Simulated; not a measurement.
# Simulated STM of 1T-SrCl2, 2 layers, AA

Wanted: filled- and empty-state images of 1T-SrCl2, 2 layers, AA.

Program: an electronic-structure code. Level of theory: plane-wave DFT, LDA, built-in PAW, in the first sound run; inputs show where later runs differ. Results are calculated unless marked as measured.

## (1) Starting point

The cell holds 6 atoms: 4 Cl and 2 Sr. Cell: a = 4.008 Å, b = 4.008 Å, c = 51.042 Å, α = 90.0°, β = 90.0°, γ = 120.0°. Vacuum lies along c.

## (2) Relaxation

The starting cell is a guess, so the in-plane lattice and the atoms are relaxed first, with the slab cut off from its images along the normal.

The input, input.yaml:

```yaml
crystal:
  lattice:
    - [4.008065, 0.0, 0.0]
    - [-2.0040325, 3.47108611, 0.0]
    - [0.0, 0.0, 51.0416938225]
  atoms:
    - { symbol: Cl, position: [0.6666666667, 0.3333333333, 0.4016324394] }
    - { symbol: Sr, position: [0.0, 0.0, 0.4356325543] }
    - { symbol: Cl, position: [0.3333333333, 0.6666666667, 0.4696326692] }
    - { symbol: Cl, position: [0.6666666667, 0.3333333333, 0.5303673308] }
    - { symbol: Sr, position: [0.0, 0.0, 0.5643674457] }
    - { symbol: Cl, position: [0.3333333333, 0.6666666667, 0.5983675606] }
  periodic: [true, true, false]
kpoints:
  mp_grid: { grid: [8, 8, 1] }
hamiltonian:
  xc: lda
scf:
  occupations: { method: fermi_dirac, width: 0.05 }
  convergence: { dr2_threshold: 1.0e-09 }
relax:
  f_tol: 0.015
  max_steps: 90
  cell: {}
output:
  write_potential: true
  write_density: true
  volumetric_format: npy
```

On the command line:

```sh
$ dft run input.yaml --threads 2 --pin off --max-ram 3072MiB --backend cpu --events-out ev --progress --plain --runs-dir out
```

Numbers of over 12 decimals in the logs are rounded to 6 here.

Log:

```text
Warning: relax.cell: scf.convergence.dr2_threshold = 1e-9 eV is looser than the 1.49376542944e-10 eV advised for a relaxation that steers and ends on the stress (1e-10 eV for each atom of the cell: 6, times the square of relax.cell.stress_2d_tol = 0.05 N/m over 20.0 Å (the atoms' height at the walk's start and 5 Å past either face), 2.495e-2 GPa, over a crystal's default 0.05). What an SCF threshold leaves in a stress goes as its square root, and in the free energy as the threshold itself, and one threshold admits the most on a small cell: [figures from the program's tests cut] Set scf.convergence.dr2_threshold to 1.49376542944e-10 eV or tighter. [rest of the remark cut]
Engine: dft, x86_64-unknown-linux-gnu
Pseudopotentials: kind: paw
Pseudopotential: Cl, paw, valence charge 7, recommended cutoff 420 eV (normal), Cl.paw
Pseudopotential: Sr, paw, valence charge 10, recommended cutoff 420 eV (normal), Sr.paw
Functional definition: SPW92
  exchange = slater_x
  correlation = pw_c
Crystal: 6 atoms, lattice volume = 710.109 Å³
Basis set: ecut = 420 eV, 13947 PW (Γ)
Bands: 30, of which v1, the nominal top of the filled ones, is band 24 counted from 1 (23 counted from 0)
Symmetry: 12 space group operations
Space group: P-3m1 (ITA 164), of the structure as read, at distance tolerance 8.9e-5 Å
k-points: 10 of 64
Non-local potential: Cl, projectors of the file, l = 0: 2, l = 1: 2, l = 2: 2
Non-local potential: Sr, projectors of the file, l = 0: 3, l = 1: 2, l = 2: 2
PAW form: soft (Blöchl's): semilocal exchange-correlation on the pseudo side does not see the compensation charge
PAW frozen core: Cl, regenerated for the run's functional, and the local potential with it (the file was generated under x = pbe(κ = 0.804, μ = 0.219515), c = pbe(β = 0.066725))
PAW frozen core: Sr, regenerated for the run's functional, and the local potential with it (the file was generated under x = pbe(κ = 0.804, μ = 0.219515), c = pbe(β = 0.066725))
PAW one-centre angular grid: Cl, 110 points (default); XC on 64 Gauss nodes
PAW one-centre angular grid: Sr, 110 points (default); XC on 64 Gauss nodes
Initial density: superposition of atomic densities (neutral atoms: chi_scale 0, normalization atom), corrected by the library's trained network
Initial wavefunctions: pseudopotential atomic-orbital guess
Functional: x = slater, c = lda
SCF iter   1: F=—  HF=-11078.826217 eV  |F-HF|=—  |Δ(HF+E_count)|=         —  Δρ=3.15e-3  dr2=9.52e-2  ethr=1.77e-3  ⟨swp⟩=28.2  Hψ=3416  notcnv=0
preconditioner: auto → Resta (q_TF=auto, 1.741 Å⁻¹)  ε∞=1.5  [insulator: Δε(μ)=4.760 eV  Ē_g=13.139 eV  σ=0.050 eV  W_gap=1.00  n_scr=28 (ndim 8)  ℏωp=9.2 eV  f_vac=0.736  D(μ)=0.00/eV (n_scr^D=0)  ε∞_Penn≈1.5  vacuum switching on, ρ_ref=1.3e-2 e/Å³]
SCF iter   2: F=—  HF=-11078.805530 eV  |F-HF|=—  |Δ(HF+E_count)|=   2.07e-2  Δρ=1.47e-3  dr2=1.09e-2  ethr=1.98e-4  ⟨swp⟩=4.8  Hψ=806  notcnv=0  defer=20
SCF iter   3: F=—  HF=-11078.803523 eV  |F-HF|=—  |Δ(HF+E_count)|=   2.01e-3  Δρ=6.59e-4  dr2=2.32e-3  ethr=2.27e-5  ⟨swp⟩=2.8  Hψ=519  notcnv=0  defer=20
SCF iter   4: F=—  HF=-11078.803322 eV  |F-HF|=—  |Δ(HF+E_count)|=   2.01e-4  Δρ=8.78e-5  dr2=1.01e-4  ethr=4.84e-6  ⟨swp⟩=2.7  Hψ=478  notcnv=0  defer=20
SCF iter   5: F=—  HF=-11078.803331 eV  |F-HF|=—  |Δ(HF+E_count)|=   8.92e-6  Δρ=2.84e-5  dr2=9.92e-6  ethr=2.09e-7  ⟨swp⟩=3.4  Hψ=620  notcnv=0  defer=20
SCF iter   6: F=—  HF=-11078.803328 eV  |F-HF|=—  |Δ(HF+E_count)|=   2.34e-6  Δρ=1.38e-5  dr2=6.61e-7  ethr=2.07e-8  ⟨swp⟩=2.7  Hψ=539  notcnv=0  defer=20
SCF iter   7: F=—  HF=-11078.803389 eV  |F-HF|=—  |Δ(HF+E_count)|=   6.08e-5  Δρ=1.67e-6  dr2=2.53e-8  ethr=1.38e-9  ⟨swp⟩=2.6  Hψ=556  notcnv=0  defer=20
SCF iter   8: F=—  HF=-11078.803389 eV  |F-HF|=—  |Δ(HF+E_count)|=   6.26e-9  Δρ=6.23e-7  dr2=2.34e-9  ethr=5.26e-11  ⟨swp⟩=3.2  Hψ=664  notcnv=0  defer=20
SCF iter   9: F=-11078.803389 eV  HF=-11078.803389 eV  |F-HF|=5.29e-10  |Δ(HF+E_count)|=  8.55e-11  Δρ=2.38e-7  dr2=5.33e-10  ethr=2.08e-12  ⟨swp⟩=11.7  Hψ=2567  notcnv=0
SCF 1 converged in 9 iterations: F = -11078.803389 eV  dr2 = 5.33e-10
  greatest PAW one-centre occupation: 0.987 electrons in one spin orbital (limit 2), on the Sr atom at site 4 (counted from 0), in its partial waves of l = 0
relax step   1: F+E_penalty+E_count = -11078.80338922 eV  Δ(F+E_penalty+E_count) = +0.000e0 eV  max|allowed force component| = 8.325e-1 eV/Å  Δτ_max = 0.0000 Å  P = +0.683 N/m  Ω = 710.109 Å³  fix = [c, alpha, beta]  reactions: c +0.000 N/m  (9 SCF iters, accepted)
Crystal: 6 atoms, lattice volume = 727.557 Å³
Basis set: ecut = 420 eV, 14247 PW (Γ)
Initial density: handed on by an earlier stage of this run
Initial wavefunctions: those handed on with the density
iter 1 solved again at ethr=5.89e-4 eV; its pass at ethr=3.10e-3 eV (dr2=2.83e-1 eV) is discarded
SCF iter   1: F=—  HF=-11079.267302 eV  |F-HF|=—  |Δ(HF+E_count)|=         —  Δρ=3.44e-3  dr2=3.25e-1  ethr=5.89e-4  ⟨swp⟩=2.8  Hψ=2526  notcnv=0
eigensolver tolerance schedule calibrated: the retry pair's looser diagonalisation under-reported the residual by θ = 0.13 (0.18/decade); ethr = c·dr2/N_el runs at the constant in force after the calibration composes with the one it found (an armed cap, an earlier calibration), c = 3.1e-2
preconditioner: auto → Resta (q_TF=auto, 1.734 Å⁻¹)  ε∞=1.5  [insulator: Δε(μ)=5.298 eV  Ē_g=13.440 eV  σ=0.050 eV  W_gap=1.00  n_scr=28 (ndim 8)  ℏωp=9.1 eV  f_vac=0.743  D(μ)=0.00/eV (n_scr^D=0)  ε∞_Penn≈1.5  vacuum switching on, ρ_ref=1.3e-2 e/Å³]
SCF iter   2: F=—  HF=-11079.174639 eV  |F-HF|=—  |Δ(HF+E_count)|=   9.27e-2  Δρ=1.49e-3  dr2=1.78e-2  ethr=2.07e-4  ⟨swp⟩=5.7  Hψ=818  notcnv=0
SCF iter   3: F=—  HF=-11079.169567 eV  |F-HF|=—  |Δ(HF+E_count)|=   5.07e-3  Δρ=5.71e-4  dr2=2.15e-3  ethr=1.13e-5  ⟨swp⟩=3.1  Hψ=711  notcnv=0  defer=1
SCF iter   4: F=—  HF=-11079.169036 eV  |F-HF|=—  |Δ(HF+E_count)|=   5.31e-4  Δρ=1.12e-4  dr2=1.16e-4  ethr=1.37e-6  ⟨swp⟩=3.0  Hψ=669  notcnv=0  defer=1
SCF iter   5: F=—  HF=-11079.169022 eV  |F-HF|=—  |Δ(HF+E_count)|=   1.38e-5  Δρ=3.82e-5  dr2=2.48e-5  ethr=7.41e-8  ⟨swp⟩=3.5  Hψ=763  notcnv=0  defer=1
SCF iter   6: F=—  HF=-11079.169034 eV  |F-HF|=—  |Δ(HF+E_count)|=   1.13e-5  Δρ=1.02e-5  dr2=7.25e-7  ethr=1.58e-8  ⟨swp⟩=3.0  Hψ=611  notcnv=0  defer=1
SCF iter   7: F=—  HF=-11079.169089 eV  |F-HF|=—  |Δ(HF+E_count)|=   5.56e-5  Δρ=2.00e-6  dr2=2.02e-8  ethr=4.61e-10  ⟨swp⟩=3.1  Hψ=643  notcnv=0  defer=1
SCF iter   8: F=—  HF=-11079.169089 eV  |F-HF|=—  |Δ(HF+E_count)|=   6.63e-9  Δρ=5.45e-7  dr2=2.54e-9  ethr=1.29e-11  ⟨swp⟩=3.6  Hψ=788  notcnv=0  defer=1
[...]
SCF iter   6: F=—  HF=-11079.306773 eV  |F-HF|=—  |Δ(HF+E_count)|=   7.49e-5  Δρ=7.72e-6  dr2=2.74e-7  ethr=8.77e-9  ⟨swp⟩=2.8  Hψ=627  notcnv=0  defer=1
SCF iter   7: F=—  HF=-11079.306773 eV  |F-HF|=—  |Δ(HF+E_count)|=   8.56e-8  Δρ=1.33e-6  dr2=1.38e-8  ethr=3.65e-10  ⟨swp⟩=2.9  Hψ=617  notcnv=0  defer=1
SCF iter   8: F=-11079.306773 eV  HF=-11079.306773 eV  |F-HF|=1.29e-10  |Δ(HF+E_count)|=   2.17e-9  Δρ=3.43e-7  dr2=5.73e-10  ethr=1.33e-12  ⟨swp⟩=9.6  Hψ=2807  notcnv=0
SCF 3 converged in 8 iterations: F = -11079.306773 eV  dr2 = 5.73e-10
relax step   3: F+E_penalty+E_count = -11079.30677269 eV  Δ(F+E_penalty+E_count) = -1.377e-1 eV  max|allowed force component| = 2.949e-2 eV/Å  Δτ_max = 0.1918 Å  P = +1.972 N/m  Ω = 763.396 Å³  energy of the carried Pulay correction = -2.697e-4 eV  fix = [c, alpha, beta]  reactions: c +0.000 N/m  (8 SCF iters, accepted)
[...]
relax step   4: F+E_penalty+E_count = -11079.38007938 eV  Δ(F+E_penalty+E_count) = -7.331e-2 eV  max|allowed force component| = 2.932e-2 eV/Å  Δτ_max = 0.1947 Å  P = +0.474 N/m  Ω = 800.631 Å³  energy of the carried Pulay correction = -4.469e-4 eV  fix = [c, alpha, beta]  reactions: c +0.000 N/m  (8 SCF iters, accepted)
[...]
relax step   5: F+E_penalty+E_count = -11079.40623112 eV  Δ(F+E_penalty+E_count) = -2.615e-2 eV  max|allowed force component| = 2.930e-2 eV/Å  Δτ_max = 0.1956 Å  P = -0.102 N/m  Ω = 817.861 Å³  energy of the carried Pulay correction = -5.260e-4 eV  fix = [c, alpha, beta]  reactions: c -0.000 N/m  (9 SCF iters, accepted)
[...]
relax step   6: F+E_penalty+E_count = -11079.41413953 eV  Δ(F+E_penalty+E_count) = -7.908e-3 eV  max|allowed force component| = 4.821e-2 eV/Å  Δτ_max = 0.1994 Å  P = -0.153 N/m  Ω = 824.564 Å³  energy of the carried Pulay correction = -5.563e-4 eV  fix = [c, alpha, beta]  reactions: c -0.000 N/m  (9 SCF iters, accepted)
[...]
relax step   7: F+E_penalty+E_count = -11079.41549126 eV  Δ(F+E_penalty+E_count) = -1.352e-3 eV  max|allowed force component| = 3.644e-3 eV/Å  Δτ_max = 0.0344 Å  P = +0.017 N/m  Ω = 822.714 Å³  energy of the carried Pulay correction = -5.479e-4 eV  fix = [c, alpha, beta]  reactions: c +0.000 N/m  (8 SCF iters, accepted)
Initial wavefunctions: pseudopotential atomic-orbital guess (no wavefunctions were taken with the density)
iter 1 solved again at ethr=1.05e-6 eV; its pass at ethr=3.10e-3 eV (dr2=5.02e-4 eV) is discarded
SCF iter   1: F=—  HF=-11079.417385 eV  |F-HF|=—  |Δ(HF+E_count)|=         —  Δρ=5.44e-5  dr2=2.18e-6  ethr=1.05e-6  ⟨swp⟩=5.5  Hψ=4642  notcnv=0
preconditioner: auto → Resta (q_TF=auto, 1.699 Å⁻¹)  ε∞=1.4  [insulator: Δε(μ)=5.332 eV  Ē_g=13.433 eV  σ=0.050 eV  W_gap=1.00  n_scr=44 (ndim 8)  ℏωp=8.6 eV  f_vac=0.772  D(μ)=0.00/eV (n_scr^D=0)  ε∞_Penn≈1.4  vacuum switching on, ρ_ref=1.3e-2 e/Å³]
SCF iter   2: F=—  HF=-11079.417106 eV  |F-HF|=—  |Δ(HF+E_count)|=   2.78e-4  Δρ=2.74e-5  dr2=5.59e-7  ethr=4.55e-9  ⟨swp⟩=4.0  Hψ=816  notcnv=0
SCF iter   3: F=—  HF=-11079.417182 eV  |F-HF|=—  |Δ(HF+E_count)|=   7.54e-5  Δρ=4.25e-6  dr2=1.71e-7  ethr=1.17e-9  ⟨swp⟩=3.0  Hψ=629  notcnv=0
SCF iter   4: F=—  HF=-11079.417185 eV  |F-HF|=—  |Δ(HF+E_count)|=   2.88e-6  Δρ=7.01e-7  dr2=3.76e-9  ethr=3.57e-10  ⟨swp⟩=3.1  Hψ=593  notcnv=0
SCF iter   5: F=-11079.417185 eV  HF=-11079.417185 eV  |F-HF|=3.40e-9  |Δ(HF+E_count)|=   8.78e-8  Δρ=2.40e-7  dr2=3.94e-10  ethr=2.08e-12  ⟨swp⟩=18.2  Hψ=2942  notcnv=0
SCF 8 converged in 5 iterations: F = -11079.417185 eV  dr2 = 3.94e-10
relax step   8: F+E_penalty+E_count = -11079.41718487 eV  Δ(F+E_penalty+E_count) = -1.694e-3 eV  max|allowed force component| = 3.564e-3 eV/Å  Δτ_max = 0.0000 Å  P = +0.040 N/m  Ω = 822.714 Å³  fix = [c, alpha, beta]  reactions: c +0.000 N/m  stress off target by 3.98e-2 N/m on what of the cell is left free  SCF on the basis re-selected at this cell (its energy is not comparable with the rows above)  (5 SCF iters)
basis re-selected at this cell: Δ(F+E_penalty+E_count) = -1.694e-3 eV, ΔP = +0.023 N/m vs the last step (what re-selecting the basis moved, of the pressure what is left beyond the Pulay correction that the steps carried, after the strain that the cell walked since its last selection, with what the two solves' SCF thresholds leave and, on support functions, any second-order correction that the steps lacked; it is no measure of the basis error at this ecutwfc). The dense FFT grid was sized anew with the basis: this SCF ran on 30×30×360 points, the steps before it on 27×27×360, so part of this shift can come from that change (see relax.cell in the input reference). [rest of the remark cut]
WARN: The output density's exchange-correlation potential varies sharply where the density is thin. Do not read a vacuum level from v_tot or v_xc, or from such a field of the output density. On a cell that repeats whose density bears no net charge and no dipole along the vacuum's axis use v_es (v_loc + v_h of the components); under efield.dipole_correction with no amplitude use v_es + v_field, which holds any externa [...]
SCF converged after 5 iterations
Free energy (F): -11079.417185 eV
Harris-Foulkes:  -11079.417185 eV  (|F-HF|=3.40e-9)
Internal energy: -11079.417185 eV  (E = F + TS)
E sigma→0 (E₀):  -11079.417185 eV
Fermi energy:    -5.230593 eV
--- Per-component energies (eV) ---
  E_band       = -803.772252
  E_kinetic    = 1138.705029
  E_local      = -123695.567136  (includes V_loc(G=0)·N_el)
  E_nonlocal   = 533.488107
  E_hartree    = 61055.508485
  E_xc         = -768.434688
  E_vxc        = -811.540482  (∫ρ·V_xc dr)
  E_paw        = -7695.424397  (= ΣΔE_a)
  E_vpaw       = -79.876916  (= ΣTr[D̂ρ^β])
  E_aug_tail   = 0.000390  (compensation charges beyond the density's cutoff)
  E_ewald      = 58350.956787
  E_core_change = 1.350238  (= ΣΔE_core)
  E_smearing   = -0.000000  (= −TS)
  E_closure    = 0.000000  (closes the sum)
  Σ components = -11079.417185   (vs F -11079.417185, Δ=0.00e0)
--- Forces (eV/Å), atoms counted from 1 ---
  atom   1  Cl    -0.00000000     0.00000000    -0.00334791
  atom   2  Sr     0.00000000     0.00000000    -0.00356447
  atom   3  Cl    -0.00000000    -0.00000000     0.00301683
  atom   4  Cl    -0.00000000     0.00000000    -0.00301683
  atom   5  Sr     0.00000000    -0.00000000     0.00356447
  atom   6  Cl     0.00000000    -0.00000000     0.00334791
  max |Σ_I F_I| component: 8.96e-18 eV/Å
--- 2D stress c σ (N/m, compression-positive) ---
        0.039828       0.000000      -0.000000
        0.000000       0.039828      -0.000000
       -0.000000      -0.000000       0.000000
  P = ½ c Tr σ = 0.0398 N/m
--- Band table (eV; the first three rows and the last of 10) ---
  k-point 0: bands = [... 20 lower, -8.3735, -8.2532, -8.2532, -7.9794, -2.6219, -1.9774 (-1.9774°), -1.4575, -1.4575, ... 2 higher]
  k-point 1: bands = [... 20 lower, -8.4390, -8.2978, -8.2967, -7.9532, -2.2851, -1.7791 (-1.7791°), -1.6001 (-1.6001°), -1.5140 (-1.5140°), ... 2 higher]
  k-point 2: bands = [... 20 lower, -8.5741, -8.4052, -8.1716, -8.0338, -2.1578, -1.8267, -1.2785 (-1.2785°), -1.0056 (-1.0056°), ... 2 higher]
  k-point 9: bands = [... 20 lower, -8.6423, -8.4162, -8.3672, -8.3365, -1.8088, -1.2884, -1.1778, -0.8690, ... 2 higher]
  ° read free of the cell's end (the report's vacuum.weakly_bound_levels)
--- Relaxed structure (7 steps of the walk, 7 accepted, 1 SCFs on fresh bases) ---
  F+E_penalty+E_count = -11079.41718487 eV   max|allowed force component| = 3.564e-3 eV/Å   (the final SCF, on the basis selected at the relaxed cell)
  cell:  # Å, volume = 822.7142 Å³
    - [4.314164, 0, 0]
    - [-2.157082, 3.736175, 0]
    - [0, 0, 51.0416938225]
  atoms:
    - { symbol: Cl, position: [0.666667, 0.333333, 0.420278] }
    - { symbol: Sr, position: [0, 0, 0.447057] }
    - { symbol: Cl, position: [0.333333, 0.666667, 0.473889] }
    - { symbol: Cl, position: [0.666667, 0.333333, 0.526111] }
    - { symbol: Sr, position: [0, 0, 0.552943] }
    - { symbol: Cl, position: [0.333333, 0.666667, 0.579722] }
```

Run time: 24 s. Hardware: 2 threads of AMD EPYC 9R45, shared host; peak memory 0.93 GiB; 46 s of CPU time.

Relaxation path:

```csv
step,energy less that of the first step (eV),largest force component (eV/Å),volume (Å³)
1,0.0000,0.8325,710.11
2,-0.3657,0.1063,727.56
3,-0.5034,0.0295,763.40
4,-0.5767,0.0293,800.63
5,-0.6028,0.0293,817.86
6,-0.6108,0.0482,824.56
7,-0.6121,0.0036,822.71
8*,-0.6138,0.0036,822.71
```

Relaxation steps marked * repeat the geometry before them on a plane-wave basis chosen anew for their cell, so energy and pressure can jump there.

Forces are held to the 12 operations that the run works with; a distortion that breaks them can't arise in this run.

```
cell as run  before  after  change
      a (Å)   4.008  4.314  +7.6 %
      b (Å)   4.008  4.314  +7.6 %
```

The atoms that moved most (Å, along periodic axes as changes of fractional coordinates times the final cell, across vacuum about the mean position):

| atom | dx | dy | dz | length |
| --- | --- | --- | --- | --- |
| Cl6 | 0.000 | 0.000 | -0.952 | 0.952 |
| Cl1 | 0.000 | 0.000 | 0.952 | 0.952 |
| Sr5 | 0.000 | 0.000 | -0.583 | 0.583 |
| Sr2 | 0.000 | 0.000 | 0.583 | 0.583 |
| Cl3 | 0.000 | 0.000 | 0.217 | 0.217 |
| Cl4 | 0.000 | 0.000 | -0.217 | 0.217 |

Final coordinates:

```cif
data_structure
_symmetry_space_group_name_H-M 'P 1'
_symmetry_Int_Tables_number 1
_cell_length_a 4.3142
_cell_length_b 4.3142
_cell_length_c 51.0417
_cell_angle_alpha 90.000
_cell_angle_beta 90.000
_cell_angle_gamma 120.000
_cell_volume 822.71
loop_
_atom_site_label
_atom_site_type_symbol
_atom_site_fract_x
_atom_site_fract_y
_atom_site_fract_z
_atom_site_occupancy
Cl1 Cl 0.66667 0.33333 0.42028 1
Sr2 Sr 0.00000 0.00000 0.44706 1
Cl3 Cl 0.33333 0.66667 0.47389 1
Cl4 Cl 0.66667 0.33333 0.52611 1
Sr5 Sr 0.00000 0.00000 0.55294 1
Cl6 Cl 0.33333 0.66667 0.57972 1
```

Numbers from this step:

```
gap on the k-mesh : 5.331 eV
```

The lattice constant a goes from 4.008 to 4.314 Å.

[end of part 1 of 3]

[Logs are printed without paths, hosts, clocks, repeated set-up lines and the standing remarks that a program may print on its own settings, such as how far it seeks lower states.]

[Hosts, paths, dates, database ids (printed as entryN), source tags and the programs' standing remarks are cut or masked in the printed files.]
